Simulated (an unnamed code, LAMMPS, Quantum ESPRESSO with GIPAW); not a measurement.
# Hf2Si11O26: predicting 29Si, 177Hf and 17O parameters site by site

The model is an amorphous hafnium silicate of 39 atoms, Hf2Si11O26, relaxed by DFT.

```tsv
atom	surroundings	further	mean bond (Å)	bridge angle (°)
Hf1	Hf[5]	next 5 Si	2.040	142
Hf2	Hf[4]	next 5 Si (an anion bridges three)	2.044	140
Si3	Q4	next 4 Si	1.641	149
Si4	Q4	next 1 Hf, 3 Si	1.634	135
Si5	Q4	next 2 Hf, 2 Si	1.642	144
Si6	Q4	next 1 Hf, 3 Si	1.645	137
Si7	Q4	next 1 Hf, 3 Si	1.639	138
Si8	Q4	next 1 Hf, 3 Si	1.641	136
Si9	Q4	next 1 Hf, 4 Si (an anion bridges three)	1.620	151
Si10	Q4	next 1 Hf, 4 Si (an anion bridges three)	1.652	134
Si11	Q4	next 4 Si	1.632	141
Si12	Q4	next 4 Si	1.633	139
Si13	Q4	next 2 Hf, 2 Si	1.648	152
O14	bridging Hf-O-Si	-	1.835	173
O15	bridging Hf-O-Si	-	1.796	151
O16	bridging Si-O-Si	-	1.666	126
O17	bridging Hf-O-Si	-	1.802	137
O18	bridging Si-O-Si	-	1.644	140
O19	bridging Si-O-Si	-	1.605	158
O20	bridging Si-O-Si	-	1.645	141
O21	bridging Si-O-Si	-	1.633	136
O22	bridging Si-O-Si	-	1.655	130
O23	bridging Hf-O-Si	-	1.792	159
O24	bridging Si-O-Si	-	1.653	140
O25	bridging Si-O-Si	-	1.633	146
O26	bridging Si-O-Si	-	1.646	156
O27	bridging Si-O-Si	-	1.668	129
O28	bridging Hf-O-Si	-	1.851	131
O29	bridging Si-O-Si	-	1.610	143
O30	bridging Si-O-Si	-	1.636	152
O31	bridging Hf-O-Si	-	1.804	115
O32	bridging Si-O-Si	-	1.664	147
O33	bridging Si-O-Si	-	1.675	118
O34	bridging Si-O-Si	-	1.622	130
O35	bridging Si-O-Si	-	1.631	138
O36	bridging Hf-O-Si	-	1.799	147
O37	bridging Si-O-Si	-	1.606	173
O38	O on 3 (HfSiSi)	-	1.904	-
O39	bridging Hf-O-Si	-	1.815	116
```

Q: Estimate the NMR parameters of these atoms (PBE; GIPAW shieldings, PAW field gradients).

To turn shieldings into shifts, lines fitted to measured solids are used. 29Si: δ = (307.6 − σ) / 1.246, zero at TMS, fitted to 11 measured sites in Al2Si2O5(OH)4, Al2SiO5, BaSiO3, Li2Si2O5, LiAlSi2O6, Mg3Si4O10(OH)2, Na2Si2O5, SiO2 and SrLi2SiO4 and others, with a scatter of 1.4 ppm (standard error over the points kept). Those crystals were relaxed in atoms and cell by the unnamed code on the PAW set used for this model (soft_1). The σ that goes into the line is σ_iso plus the shape term of a spherical sample, 7.2 ppm here. The silicon line rests on four-coordinate oxides alone. Of the shifts, some of 29Si (fitted from -108.5 to -68 ppm) lie beyond the fitted range, where the error can exceed the scatter.

σ_iso holds no macroscopic shape term. C_Q is for 177Hf and 17O.

```tsv
atom	σ_iso (ppm)	span (ppm)	δ_iso (ppm)	C_Q (MHz)	η_Q
Hf1	4705	1037	-	-2028.6	0.84
Hf2	5099	804	-	2959.4	0.39
Si3	440.8	53.1	-112.8	-	-
Si4	426.7	49.9	-101.4	-	-
Si5	433.2	65.2	-106.6	-	-
Si6	424.3	58.7	-99.5	-	-
Si7	428.5	59.3	-102.8	-	-
Si8	430.0	76.9	-104.1	-	-
Si9	431.2	55.0	-105.0	-	-
Si10	417.8	49.1	-94.2	-	-
Si11	431.1	57.8	-104.9	-	-
Si12	426.7	11.2	-101.4	-	-
Si13	430.4	65.5	-104.3	-	-
O14	91.1	-	-	-4.89	0.10
O15	87.1	-	-	-3.85	0.03
O16	186.0	-	-	-6.63	0.49
O17	65.7	-	-	-4.13	0.23
O18	212.5	-	-	-6.65	0.26
O19	197.1	-	-	-6.15	0.14
O20	176.9	-	-	-6.59	0.18
O21	187.7	-	-	-6.00	0.13
O22	201.8	-	-	-6.33	0.45
O23	-12.4	-	-	-4.27	0.29
O24	195.5	-	-	-6.89	0.18
O25	206.8	-	-	-6.28	0.22
O26	213.5	-	-	-7.45	0.08
O27	175.7	-	-	5.16	0.70
O28	78.6	-	-	-3.31	0.25
O29	197.7	-	-	-5.65	0.27
O30	197.4	-	-	-7.07	0.13
O31	6.0	-	-	-3.43	0.39
O32	184.4	-	-	-6.92	0.05
O33	166.4	-	-	4.69	0.91
O34	179.2	-	-	-5.22	0.35
O35	186.8	-	-	-5.71	0.15
O36	-14.7	-	-	-4.28	0.29
O37	194.7	-	-	-6.42	0.16
O38	171.7	-	-	4.88	0.78
O39	51.4	-	-	4.05	0.84
```

A cell this small, quenched at 100 K/ps, samples local units but gives no reliable shares of them. The swapped cations sit on sites inherited from the quenched model, so the network has not adjusted to them beyond a local relaxation. In tests on four oxide crystals this set-up gave field gradients 4 to 9 % above those of a second PAW code at oxygen, and 6 % below at Al in corundum. Spin-orbit coupling is missing, which matters for the heavy atoms and their light neighbours. Semilocal functionals place the empty d states of Hf too low, which deshields neighbouring O and F too much. The response used a single k-point, (¼, ¼, ¼). In tests on three oxide cells of about 25 atoms that left errors of 1 to 3.5 ppm on Si and Al, under 1 ppm on B, Li and H and 5 to 12 ppm on O (r.m.s., against a shifted 2×2×2 mesh); other nuclei were not tested. Spans missed by up to 10 ppm on Si and Al and by tens of ppm on O, so none are given for anions.

Wall times in the study that this comes from, which may hold more runs than are used here (PBE, Hf2Si11O26, 39 atoms), on shared hosts:

| program | run | k-mesh | cutoff | hardware | wall time |
| --- | --- | --- | --- | --- | --- |
| unnamed code | SCF and fields at the nuclei | 2×2×2 | 420 eV | 4 threads of Arm Neoverse V2 | 25 s |

Each time is that of one step. Some steps read the files of earlier runs, which need not all be listed here.

[Logs are printed without paths, hosts, clocks, repeated set-up lines and the standing remarks that a program may print on its own settings, such as how far it seeks lower states.]

[Hosts, paths, dates, database ids (printed as entryN), source tags and the programs' standing remarks are cut or masked in the printed files.]

[Where a shifted k mesh is named, it is that of the shielding runs; field gradients and relaxations by the unnamed code can have run on the unshifted mesh.]

[This study's Quantum ESPRESSO runs used a patched development version (8.0dev).]
